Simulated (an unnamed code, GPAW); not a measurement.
# Ballistic transport through graphene, current along armchair, 2 cells wide; one C replaced by Al, cheap and dear

Wanted: the zero-bias transmission of graphene, current along armchair, 2 cells wide; one C replaced by Al on a ladder of levels, with run times.

Calculated with GPAW 26.7.0 and the unnamed code; unnamed-code plane waves; Landauer transmission by layers, zero bias; PAW set soft_1, in the first sound run; inputs show where later runs differ.

## Step 1: The starting structure

The cell holds 64 atoms: 63 C and 1 Al. Cell: a = 4.920 Å, b = 12.000 Å, c = 34.087 Å, α = 90.0°, β = 90.0°, γ = 90.0°. Regions: left lead, 24 atoms (24 C); channel, 16 atoms (15 C and 1 Al); right lead, 24 atoms (24 C). Vacuum lies along b. The structure is stacked along c, and the current runs across the ab planes.

## Step 2: Plane waves, PBE

A plane-wave run comes first: its basis does not favour the atoms, so it serves as the reference for the orbital bases.

The input, input.yaml:

```yaml
crystal:
  lattice:
    - [4.92, 0.0, 0.0]
    - [0.0, 12.0, 0.0]
    - [0.0, 0.0, 34.086759893]
  atoms:
    - { symbol: C, position: [0.0, 0.5, 0.01041875] }
    - { symbol: C, position: [0.5, 0.5, 0.01041875] }
    - { symbol: C, position: [0.0, 0.5, 0.05208125] }
    - { symbol: C, position: [0.5, 0.5, 0.05208125] }
    - { symbol: C, position: [0.25, 0.5, 0.07291875] }
    - { symbol: C, position: [0.75, 0.5, 0.07291875] }
    - { symbol: C, position: [0.25, 0.5, 0.11458125] }
    - { symbol: C, position: [0.75, 0.5, 0.11458125] }
    - { symbol: C, position: [0.0, 0.5, 0.13541875] }
    - { symbol: C, position: [0.5, 0.5, 0.13541875] }
    - { symbol: C, position: [0.0, 0.5, 0.17708125] }
    - { symbol: C, position: [0.5, 0.5, 0.17708125] }
    - { symbol: C, position: [0.25, 0.5, 0.19791875] }
    - { symbol: C, position: [0.75, 0.5, 0.19791875] }
    - { symbol: C, position: [0.25, 0.5, 0.23958125] }
    - { symbol: C, position: [0.75, 0.5, 0.23958125] }
    - { symbol: C, position: [0.0, 0.5, 0.26041875] }
    - { symbol: C, position: [0.5, 0.5, 0.26041875] }
    - { symbol: C, position: [0.0, 0.5, 0.30208125] }
    - { symbol: C, position: [0.5, 0.5, 0.30208125] }
    - { symbol: C, position: [0.25, 0.5, 0.32291875] }
    - { symbol: C, position: [0.75, 0.5, 0.32291875] }
    - { symbol: C, position: [0.25, 0.5, 0.36458125] }
    - { symbol: C, position: [0.75, 0.5, 0.36458125] }
    - { symbol: C, position: [0.0, 0.5, 0.38541875] }
    - { symbol: C, position: [0.5, 0.5, 0.38541875] }
    - { symbol: C, position: [0.0, 0.5, 0.42708125] }
    - { symbol: C, position: [0.5, 0.5, 0.42708125] }
    - { symbol: C, position: [0.25, 0.5, 0.44791875] }
    - { symbol: C, position: [0.75, 0.5, 0.44791875] }
    - { symbol: Al, position: [0.25, 0.5, 0.48958125] }
    - { symbol: C, position: [0.75, 0.5, 0.48958125] }
    - { symbol: C, position: [0.0, 0.5, 0.51041875] }
    - { symbol: C, position: [0.5, 0.5, 0.51041875] }
    - { symbol: C, position: [0.0, 0.5, 0.55208125] }
    - { symbol: C, position: [0.5, 0.5, 0.55208125] }
    - { symbol: C, position: [0.25, 0.5, 0.57291875] }
    - { symbol: C, position: [0.75, 0.5, 0.57291875] }
    - { symbol: C, position: [0.25, 0.5, 0.61458125] }
    - { symbol: C, position: [0.75, 0.5, 0.61458125] }
    - { symbol: C, position: [0.0, 0.5, 0.63541875] }
    - { symbol: C, position: [0.5, 0.5, 0.63541875] }
    - { symbol: C, position: [0.0, 0.5, 0.67708125] }
    - { symbol: C, position: [0.5, 0.5, 0.67708125] }
    - { symbol: C, position: [0.25, 0.5, 0.69791875] }
    - { symbol: C, position: [0.75, 0.5, 0.69791875] }
    - { symbol: C, position: [0.25, 0.5, 0.73958125] }
    - { symbol: C, position: [0.75, 0.5, 0.73958125] }
    - { symbol: C, position: [0.0, 0.5, 0.76041875] }
    - { symbol: C, position: [0.5, 0.5, 0.76041875] }
    - { symbol: C, position: [0.0, 0.5, 0.80208125] }
    - { symbol: C, position: [0.5, 0.5, 0.80208125] }
    - { symbol: C, position: [0.25, 0.5, 0.82291875] }
    - { symbol: C, position: [0.75, 0.5, 0.82291875] }
    - { symbol: C, position: [0.25, 0.5, 0.86458125] }
    - { symbol: C, position: [0.75, 0.5, 0.86458125] }
    - { symbol: C, position: [0.0, 0.5, 0.88541875] }
    - { symbol: C, position: [0.5, 0.5, 0.88541875] }
    - { symbol: C, position: [0.0, 0.5, 0.92708125] }
    - { symbol: C, position: [0.5, 0.5, 0.92708125] }
    - { symbol: C, position: [0.25, 0.5, 0.94791875] }
    - { symbol: C, position: [0.75, 0.5, 0.94791875] }
    - { symbol: C, position: [0.25, 0.5, 0.98958125] }
    - { symbol: C, position: [0.75, 0.5, 0.98958125] }
kpoints:
  mp_grid: { grid: [9, 1, 2] }
hamiltonian:
  xc: pbe
  pseudopotentials: { kind: paw, paw: { folder: soft_1 } }
scf:
  occupations: { method: fermi_dirac, width: 0.1 }
output:
  transmission: { leads: [[0, 8]], e_range: [-0.5, 0.5], de: 0.025, kmesh: [24, 1] }
  write_potential: true
  write_density: true
  volumetric_format: npy
  elf: true
```

Run with:

```
> dft run input.yaml --threads 4 --pin off --max-ram 12288MiB --backend cpu --events-out ev --progress --plain --runs-dir out
```

Numbers of over 12 decimals in the logs are rounded to 6 here.

The program printed:

```text
Engine: dft, aarch64-unknown-linux-gnu
Pseudopotentials: kind: paw
Pseudopotential: C, paw, valence charge 4, recommended cutoff 420 eV (normal), soft_1/C.paw
Pseudopotential: Al, paw, valence charge 3, recommended cutoff 420 eV (normal), soft_1/Al.paw
Functional definition: PBE
  parameter kappa = 0.804
  parameter beta = 0.066725
  exchange = pbe_x(kappa = kappa, mu = beta*pi^2/3)
  correlation = pbe_c(beta = beta)
Crystal: 64 atoms, lattice volume = 2012.482 Å³
Basis set: ecut = 420 eV, 39313 PW (Γ)
Bands: 192, of which v1, the nominal top of the filled ones, is band 128 counted from 1 (127 counted from 0)
Symmetry: 4 space group operations
Space group: Pmm2 (ITA 25), of the structure as read, at distance tolerance 1.3e-4 Å
k-points: 10 of 18
Non-local potential: C, projectors of the file, l = 0: 2, l = 1: 2, l = 2: 1
Non-local potential: Al, projectors of the file, l = 0: 2, l = 1: 2, l = 2: 1
PAW form: soft (Blöchl's): semilocal exchange-correlation on the pseudo side does not see the compensation charge
PAW one-centre angular grid: C, 110 points (default); XC on 64 Gauss nodes
PAW one-centre angular grid: Al, 110 points (default); XC on 64 Gauss nodes
Initial density: superposition of atomic densities (neutral atoms: chi_scale 0, normalization atom)
Initial wavefunctions: pseudopotential atomic-orbital guess
Functional: x = pbe(κ = 0.804, μ = 0.219515), c = pbe(β = 0.066725)
SCF iter   1: F=—  HF=-16375.624549 eV  |F-HF|=—  |Δ(HF+E_count)|=         —  Δρ=7.49e-2  dr2=1.19e2  ethr=3.10e-3  ⟨swp⟩=10.3  Hψ=12231  notcnv=0  defer=271
preconditioner: auto → LDOS  [metal: Δε(μ)=0.068 eV  Ē_g=16.125 eV  σ=0.100 eV  W_gap=0.16  n_scr=256 (ndim 8)  ℏωp=13.2 eV  f_vac=0.639  D(μ)=3.43/eV (n_scr^D=8)  β→1.0]
SCF iter   2: F=—  HF=-16353.998138 eV  |F-HF|=—  |Δ(HF+E_count)|=    2.16e1  Δρ=5.87e-2  dr2=2.27e2  ethr=3.10e-3  ⟨swp⟩=10.2  Hψ=7997  notcnv=0  defer=506
SCF iter   3: F=—  HF=-16334.411651 eV  |F-HF|=—  |Δ(HF+E_count)|=    1.96e1  Δρ=2.04e-2  dr2=2.79e1  ethr=3.10e-3  ⟨swp⟩=11.1  Hψ=7950  notcnv=0  defer=365
SCF iter   4: F=—  HF=-16330.133087 eV  |F-HF|=—  |Δ(HF+E_count)|=    4.28e0  Δρ=8.91e-3  dr2=9.68e0  ethr=3.10e-3  ⟨swp⟩=3.1  Hψ=2979  notcnv=0  defer=500
SCF iter   5: F=—  HF=-16329.295147 eV  |F-HF|=—  |Δ(HF+E_count)|=   8.38e-1  Δρ=5.93e-3  dr2=4.19e0  ethr=3.10e-3  ⟨swp⟩=2.2  Hψ=1782  notcnv=0  defer=497
SCF iter   6: F=—  HF=-16328.807794 eV  |F-HF|=—  |Δ(HF+E_count)|=   4.87e-1  Δρ=2.07e-3  dr2=5.70e-1  ethr=1.64e-3  ⟨swp⟩=2.5  Hψ=2240  notcnv=0  defer=501
SCF iter   7: F=—  HF=-16328.760238 eV  |F-HF|=—  |Δ(HF+E_count)|=   4.76e-2  Δρ=1.17e-3  dr2=5.24e-2  ethr=2.23e-4  ⟨swp⟩=2.2  Hψ=2101  notcnv=0  defer=498
SCF iter   8: F=—  HF=-16328.753675 eV  |F-HF|=—  |Δ(HF+E_count)|=   6.56e-3  Δρ=2.98e-4  dr2=3.10e-3  ethr=2.06e-5  ⟨swp⟩=2.9  Hψ=2285  notcnv=0  defer=487
SCF iter   9: F=—  HF=-16328.754314 eV  |F-HF|=—  |Δ(HF+E_count)|=   6.39e-4  Δρ=2.17e-4  dr2=1.98e-3  ethr=1.21e-6  ⟨swp⟩=2.1  Hψ=2479  notcnv=0  defer=485
SCF iter  10: F=—  HF=-16328.754359 eV  |F-HF|=—  |Δ(HF+E_count)|=   4.45e-5  Δρ=1.43e-4  dr2=9.67e-4  ethr=7.75e-7  ⟨swp⟩=2.1  Hψ=2381  notcnv=0  defer=485
SCF iter  11: F=—  HF=-16328.754297 eV  |F-HF|=—  |Δ(HF+E_count)|=   6.20e-5  Δρ=4.89e-5  dr2=1.23e-4  ethr=3.79e-7  ⟨swp⟩=1.9  Hψ=1457  notcnv=0  defer=485
SCF iter  12: F=—  HF=-16328.754294 eV  |F-HF|=—  |Δ(HF+E_count)|=   3.37e-6  Δρ=1.98e-5  dr2=1.82e-5  ethr=4.83e-8  ⟨swp⟩=2.0  Hψ=1704  notcnv=0  defer=485
SCF iter  13: F=—  HF=-16328.754976 eV  |F-HF|=—  |Δ(HF+E_count)|=   6.82e-4  Δρ=3.86e-6  dr2=3.08e-7  ethr=7.14e-9  ⟨swp⟩=2.1  Hψ=2334  notcnv=0  defer=485
SCF iter  14: F=-16328.754976 eV  HF=-16328.754976 eV  |F-HF|=4.77e-8  |Δ(HF+E_count)|=   4.25e-7  Δρ=1.51e-6  dr2=4.76e-8  ethr=3.92e-11  ⟨swp⟩=37.0  Hψ=19940  notcnv=0
SCF 1 converged in 14 iterations: F = -16328.754976 eV  dr2 = 4.76e-8
  greatest PAW one-centre occupation: 0.799 electrons in one spin orbital (limit 2), on the Al atom at site 30 (counted from 0), in its partial waves of l = 0
transmission: 57 of 559 steps passed
transmission: 116 of 559 steps passed
[...]
transmission: 559 of 559 steps passed
WARN: The output density's exchange-correlation potential varies sharply where the density is thin. Do not read a vacuum level from v_tot or v_xc, or from such a field of the output density. On a cell that repeats whose density bears no net charge and no dipole along the vacuum's axis use v_es (v_loc + v_h of the components); under efield.dipole_correction with no amplitude use v_es + v_field, which holds any externa [...]
Second SCF, for the conductance: iteration 1, dr2 3.323e-2 eV
Second SCF, for the conductance: iteration 2, dr2 2.055e-3 eV
Second SCF, for the conductance: iteration 3, dr2 1.212e-3 eV
Second SCF, for the conductance: iteration 4, dr2 1.499e-4 eV
Second SCF, for the conductance: iteration 5, dr2 2.622e-5 eV
Second SCF, for the conductance: iteration 6, dr2 7.967e-6 eV
Second SCF, for the conductance: iteration 7, dr2 2.427e-6 eV
Second SCF, for the conductance: iteration 8, dr2 7.433e-7 eV
Second SCF, for the conductance: iteration 9, dr2 2.833e-7 eV
Second SCF, for the conductance: iteration 10, dr2 7.336e-8 eV
Second SCF, for the conductance: iteration 11, dr2 1.588e-8 eV
Second SCF, for the conductance: iteration 12, dr2 3.474e-9 eV
transmission: 57 of 559 steps passed
transmission: 116 of 559 steps passed
[...]
transmission: 559 of 559 steps passed
SCF converged after 14 iterations
Free energy (F): -16328.754976 eV
Harris-Foulkes:  -16328.754976 eV  (|F-HF|=4.77e-8)
Internal energy: -16328.615023 eV  (E = F + TS)
E sigma→0 (E₀):  -16328.684999 eV
Entropy (-TS):   -0.139953 eV (-2.187 meV/atom)
Fermi energy:    -1.383633 eV
--- Per-component energies (eV) ---
  E_band       = -2569.616706
  E_kinetic    = 5643.427655
  E_local      = -57780.758368  (includes V_loc(G=0)·N_el)
  E_nonlocal   = 1509.567663
  E_hartree    = 26124.618021
  E_xc         = -3007.367241
  E_vxc        = -3685.558787  (∫ρ·V_xc dr)
  E_paw        = -6784.045734  (= ΣΔE_a)
  E_vpaw       = -505.532027  (= ΣTr[D̂ρ^β])
  E_aug_tail   = 0.001024  (compensation charges beyond the density's cutoff)
  E_ewald      = 17965.941957
  E_smearing   = -0.139953  (= −TS)
  E_closure    = 0.000000  (closes the sum)
  Σ components = -16328.754976   (vs F -16328.754976, Δ=0.00e0)
--- Band table (eV; the first three rows and the last of 10) ---
  k-point 0: bands = [... 124 lower, -3.0872, -2.2014, -1.7307, -1.3986, 0.5292, 0.5321, 0.5997, 0.7286, ... 60 higher]
  k-point 1: bands = [... 124 lower, -3.0872, -2.2014, -1.7310, -1.3986, 0.5340, 0.5345, 0.6935, 0.6956, ... 60 higher]
  k-point 2: bands = [... 124 lower, -2.7178, -2.2657, -1.6189, -1.5703, 0.4127, 0.4134, 0.5271, 0.5552, ... 60 higher]
  k-point 9: bands = [... 124 lower, -2.4106, -2.1705, -2.0520, -1.4891, -0.2196, 0.0622, 0.2017, 0.5061, ... 60 higher]
--- Transmission ---
  basis      : 517 plane waves across, 43 finite elements along
  points     : 13, standing for a mesh of 24 x 1
  filling    : by a second SCF (12 iterations) under fermi_dirac of width 0.025852 eV on a mesh of 24 x 1 x 9, whose Fermi level is -1.364741 eV
  energies   : 41 from -0.500000 to 0.500000 eV about the Fermi level, 0.025000 eV apart; the leads are filled to 0.000000 eV, and channels, transmission and decay are at 0.000000 eV
  crystal 0  : C8, at the sites [0, 8], period 4.2608 Å, over 33.02 Å; its Hamiltonian steps by up to 66.2 meV: too much for a lead, lay more layers or, if its atoms are ordered, name the step of that order
    offset         : up to 0.0000 Å between an atom of the period and one for which it stands
    filled         : 110.9 meV under the level at which it is neutral
    channels       : 8.333333e-2 a spin
    conductance    : 1.0925e13 S/m² at 300 K; may be off by some 0.0 % by where its bands' edges are placed, 246.0 % from the k-mesh, 5.4 % from the distance to neutral
    slowest decay  : 0.0431 /Å at (0.3750, 0.0000)
  junction   : crystal 0 to crystal 0, 0.71 to 30.54 Å
    transmission   : 5.500284e-2 a spin
    conductance    : 7.2302e12 S/m² at 300 K (1.4451e13 on every other point, 7.2195e12 on every other energy)
    error estimate : 0.1 % from the energy spacing and 0.0 % from band edges of the leads and from resonances (wavevectors taken as independent; lower de), 246.6 % from the k-mesh, 13.5 % from the steps of its leads' Hamiltonians or their offsets (lay more layers), 7.3 % from the distance to neutral
    resistance     : 4.6772e-2 Ω µm² beyond half of each lead's own
```

The job ended after 1.6 h (4 threads of Arm Neoverse V1, shared host; peak memory 11 GiB).

This step gave:

* free energy: -16328.7550 eV
* smearing term TS: 0.1400 eV
* symmetry operations: 4
* lead level: 0 eV from the Fermi level
* transmission at the Fermi level (one spin): 0.05500
* open channels of the lead at the Fermi level (one spin): 0.08333
* step of the potential along the lead: 66.2 meV
* offset of the lead: 0 Å
* filling of the lead less its bulk value, in size: 110.9 meV
* slowest decay of the lead: 0.0431 Å⁻¹
* conductance: 0.05509 G₀

One spin. Table of transmission, zone mean by energy, zero at the Fermi level:

| energy (eV) | transmission, zone mean |
| --- | --- |
| -0.500 | 0.147 |
| -0.475 | 0.144 |
| -0.450 | 0.137 |
| -0.425 | 0.133 |
| -0.400 | 0.134 |
| -0.375 | 0.134 |
| -0.350 | 0.134 |
| -0.300 | 0.133 |
| -0.275 | 0.130 |
| -0.250 | 0.126 |
| -0.225 | 0.119 |
| -0.200 | 0.0981 |
| -0.175 | 0.0538 |
| -0.150 | 0.0523 |
| -0.125 | 0.0527 |
| -0.100 | 0.0531 |
| -0.075 | 0.0535 |
| -0.050 | 0.0540 |
| -0.025 | 0.0544 |
| 0.000 | 0.0550 |
| 0.025 | 0.0557 |
| 0.050 | 0.0567 |
| 0.075 | 0.0588 |
| 0.100 | 0.0687 |
| 0.125 | 0.0435 |
| 0.150 | 0.0511 |
| 0.175 | 0.0529 |
| 0.200 | 0.0539 |
| 0.225 | 0.0545 |
| 0.250 | 0.0550 |
| 0.275 | 0.0554 |
| 0.300 | 0.0558 |
| 0.350 | 0.0564 |
| 0.375 | 0.0567 |
| 0.400 | 0.0594 |
| 0.425 | 0.0667 |
| 0.450 | 0.0740 |
| 0.475 | 0.0803 |
| 0.500 | 0.0858 |

One spin. The open channels, zone mean by energy, zero at the Fermi level:

| energy (eV) | open channels, zone mean |
| --- | --- |
| -0.500 | 0.333 |
| -0.475 | 0.333 |
| -0.450 | 0.333 |
| -0.425 | 0.25 |
| -0.400 | 0.25 |
| -0.375 | 0.25 |
| -0.350 | 0.25 |
| -0.300 | 0.25 |
| -0.275 | 0.25 |
| -0.250 | 0.25 |
| -0.225 | 0.25 |
| -0.200 | 0.25 |
| -0.175 | 0.167 |
| -0.150 | 0.0833 |
| -0.125 | 0.0833 |
| -0.100 | 0.0833 |
| -0.075 | 0.0833 |
| -0.050 | 0.0833 |
| -0.025 | 0.0833 |
| 0.000 | 0.0833 |
| 0.025 | 0.0833 |
| 0.050 | 0.0833 |
| 0.075 | 0.0833 |
| 0.100 | 0.0833 |
| 0.125 | 0.0833 |
| 0.150 | 0.0833 |
| 0.175 | 0.0833 |
| 0.200 | 0.0833 |
| 0.225 | 0.0833 |
| 0.250 | 0.0833 |
| 0.275 | 0.0833 |
| 0.300 | 0.0833 |
| 0.350 | 0.0833 |
| 0.375 | 0.0833 |
| 0.400 | 0.167 |
| 0.425 | 0.25 |
| 0.450 | 0.25 |
| 0.475 | 0.25 |
| 0.500 | 0.25 |

At 0.0000 eV from the Fermi level; k in fractions of b1, b2; points that symmetry leaves. k resolved, by row:

| spin | k1 | k2 | weight | t_junction_0 | channels_crystal_0 |
| --- | --- | --- | --- | --- | --- |
| - | 0 | 0 | 0.04167 | 0 | 0 |
| - | 0.04167 | 0 | 0.08333 | 0 | 0 |
| - | 0.08333 | 0 | 0.08333 | 0 | 0 |
| - | 0.125 | 0 | 0.08333 | 0 | 0 |
| - | 0.1667 | 0 | 0.08333 | 0 | 0 |
| - | 0.2083 | 0 | 0.08333 | 0 | 0 |
| - | 0.25 | 0 | 0.08333 | 0 | 0 |
| - | 0.2917 | 0 | 0.08333 | 0 | 0 |
| - | 0.3333 | 0 | 0.08333 | 0.66 | 1 |
| - | 0.375 | 0 | 0.08333 | 0 | 0 |
| - | 0.4167 | 0 | 0.08333 | 0 | 0 |
| - | 0.4583 | 0 | 0.08333 | 0 | 0 |
| - | 0.5 | 0 | 0.04167 | 0 | 0 |

Crystal 0, spin -, k parallel (0, 0); distinct values, listed up to 1.5 1/Å. Table of Im kz of the slowest decaying states by energy, zero at the Fermi level:

| energy (eV) | decay 1 (Å⁻¹) | decay 2 (Å⁻¹) | decay 3 (Å⁻¹) | decay 4 (Å⁻¹) |
| --- | --- | --- | --- | --- |
| -0.500 | 0.222 | 0.416 | 0.487 | 0.487 |
| -0.450 | 0.222 | 0.420 | 0.486 | 0.486 |
| -0.425 | 0.222 | 0.421 | 0.485 | 0.486 |
| -0.375 | 0.223 | 0.424 | 0.484 | 0.484 |
| -0.350 | 0.223 | 0.426 | 0.483 | 0.484 |
| -0.300 | 0.223 | 0.429 | 0.482 | 0.482 |
| -0.250 | 0.222 | 0.432 | 0.480 | 0.480 |
| -0.225 | 0.222 | 0.434 | 0.479 | 0.479 |
| -0.175 | 0.222 | 0.437 | 0.477 | 0.477 |
| -0.150 | 0.222 | 0.438 | 0.476 | 0.476 |
| -0.100 | 0.221 | 0.441 | 0.473 | 0.474 |
| -0.050 | 0.220 | 0.444 | 0.470 | 0.471 |
| -0.025 | 0.220 | 0.445 | 0.469 | 0.469 |
| 0.000 | 0.220 | 0.447 | 0.467 | 0.468 |
| 0.025 | 0.219 | 0.448 | 0.466 | 0.466 |
| 0.050 | 0.219 | 0.449 | 0.464 | 0.465 |
| 0.100 | 0.217 | 0.452 | 0.461 | 0.461 |
| 0.150 | 0.216 | 0.455 | 0.457 | 0.458 |
| 0.175 | 0.216 | 0.456 | 0.456 | 0.456 |
| 0.225 | 0.214 | 0.452 | 0.452 | 0.459 |
| 0.250 | 0.213 | 0.450 | 0.450 | 0.460 |
| 0.300 | 0.212 | 0.445 | 0.446 | 0.462 |
| 0.350 | 0.210 | 0.441 | 0.441 | 0.465 |
| 0.375 | 0.209 | 0.439 | 0.439 | 0.466 |
| 0.425 | 0.207 | 0.434 | 0.434 | 0.468 |
| 0.450 | 0.206 | 0.431 | 0.432 | 0.469 |
| 0.500 | 0.204 | 0.426 | 0.426 | 0.472 |

The electrostatic potential energy of an electron (with the applied field's), less the Fermi level, planar mean oscillates, so the rows of the table below give means over windows of 2.13 Å about each position, cut where the curve ends. Its first 14 maxima inside the range that stand out by 2 % of the span (Å: eV): 1.1: 3.12, 3.3: 3.13, 5.4: 3.16, 7.5: 3.21, 9.7: 3.28, 11.8: 3.39, 13.9: 3.57, 15.9: 3.32, 18.0: 3.67, 20.2: 3.50, 22.3: 3.37, 24.4: 3.28, 26.6: 3.21, 28.7: 3.17. Its first 14 minima: 2.1: 0.679, 4.3: 0.699, 6.4: 0.735, 8.5: 0.793, 10.7: 0.881, 12.8: 1.02, 14.9: 1.22, 17.2: 1.19, 19.2: 1.09, 21.3: 0.969, 23.4: 0.868, 25.6: 0.792, 27.7: 0.738, 29.8: 0.701.

The electrostatic potential energy of an electron (with the applied field's), less the Fermi level, planar mean by z; means over each step:

| z (Å) | electrostatic potential energy of an electron (with the applied field's), less the Fermi level, planar mean (eV) |
| --- | --- |
| 1.06 | 1.69 |
| 3.19 | 1.71 |
| 5.32 | 1.73 |
| 7.46 | 1.78 |
| 9.58 | 1.85 |
| 11.71 | 1.96 |
| 13.84 | 2.13 |
| 15.97 | 2.26 |
| 18.11 | 2.16 |
| 20.23 | 2.06 |
| 22.36 | 1.94 |
| 24.50 | 1.85 |
| 26.62 | 1.78 |
| 28.75 | 1.74 |
| 30.89 | 1.71 |
| 33.02 | 1.76 |

The valence density, planar mean oscillates, so the rows of the table below give means over windows of 2.13 Å about each position, cut where the curve ends. Its first 14 maxima inside the range that stand out by 2 % of the span (Å: e/Å³): 2.1: 0.183, 4.3: 0.183, 6.4: 0.183, 8.5: 0.183, 10.7: 0.183, 12.8: 0.183, 14.9: 0.182, 17.2: 0.169, 19.2: 0.182, 21.3: 0.183, 23.4: 0.183, 25.6: 0.183, 27.7: 0.183, 29.8: 0.183. Its first 14 minima: 1.0: 0.0864, 3.1: 0.0864, 5.3: 0.0864, 7.5: 0.0864, 9.7: 0.0864, 11.8: 0.0864, 13.9: 0.0863, 16.2: 0.0743, 18.2: 0.0886, 20.2: 0.0867, 22.3: 0.0866, 24.4: 0.0865, 26.6: 0.0865, 28.7: 0.0865.

The valence density, planar mean by z; means over each step:

| z (Å) | valence density, planar mean (e/Å³) |
| --- | --- |
| 1.06 | 0.127 |
| 3.19 | 0.127 |
| 5.32 | 0.127 |
| 7.46 | 0.127 |
| 9.58 | 0.127 |
| 11.71 | 0.127 |
| 13.84 | 0.127 |
| 15.97 | 0.118 |
| 18.11 | 0.129 |
| 20.23 | 0.127 |
| 22.36 | 0.127 |
| 24.50 | 0.127 |
| 26.62 | 0.127 |
| 28.75 | 0.127 |
| 30.89 | 0.127 |
| 33.02 | 0.124 |

Valence density in the ca plane at fractional y = 0.500, with atoms of C and Al within 0.2 Å of it. It is the smooth field of the valence electrons, not physical close to the nuclei.

Ten even steps from '0' (0.1 e/Å³) to '9' (2.6 e/Å³), each cell a mean:
```
26765667410137765676310147665676200257655675
57631247632367521257532467422367532476322367
67410026666766310136676666200147666665200257
67410026666666310136666666200147666675200257
57632247632357522357532367422367532467422467
26765667410136665666310147665676200257656675
25677766310036677766300148777765200146677665
36743467521247643467421137743576311367533576
67521136754567410147763002311257654576211267
66410026677766300136794000100146677665100156
67521136754567410147763002311257654576211267
36753467521247643467421137743576311367533576
25677766310036677766300158777765200146677664
```
Columns run along c (16.0 Å, from fractional 0.23 to 0.70 of the cell), rows up along a (4.9 Å). Atoms in or near the plane, at fractional coordinates: C at (0.24, 0.25), C at (0.24, 0.75), C at (0.26, 0.00), C at (0.26, 0.50), C at (0.30, 0.00), C at (0.30, 0.50), C at (0.32, 0.25), C at (0.32, 0.75), C at (0.36, 0.25), C at (0.36, 0.75), C at (0.39, 0.00), C at (0.39, 0.50), C at (0.43, 0.00), C at (0.43, 0.50) and more.

(Part 1 of 3 ends here.)

[Logs are printed without paths, hosts, clocks, repeated set-up lines and the standing remarks that a program may print on its own settings, such as how far it seeks lower states.]

[Hosts, paths, dates, database ids (printed as entryN), source tags and the programs' standing remarks are cut or masked in the printed files.]
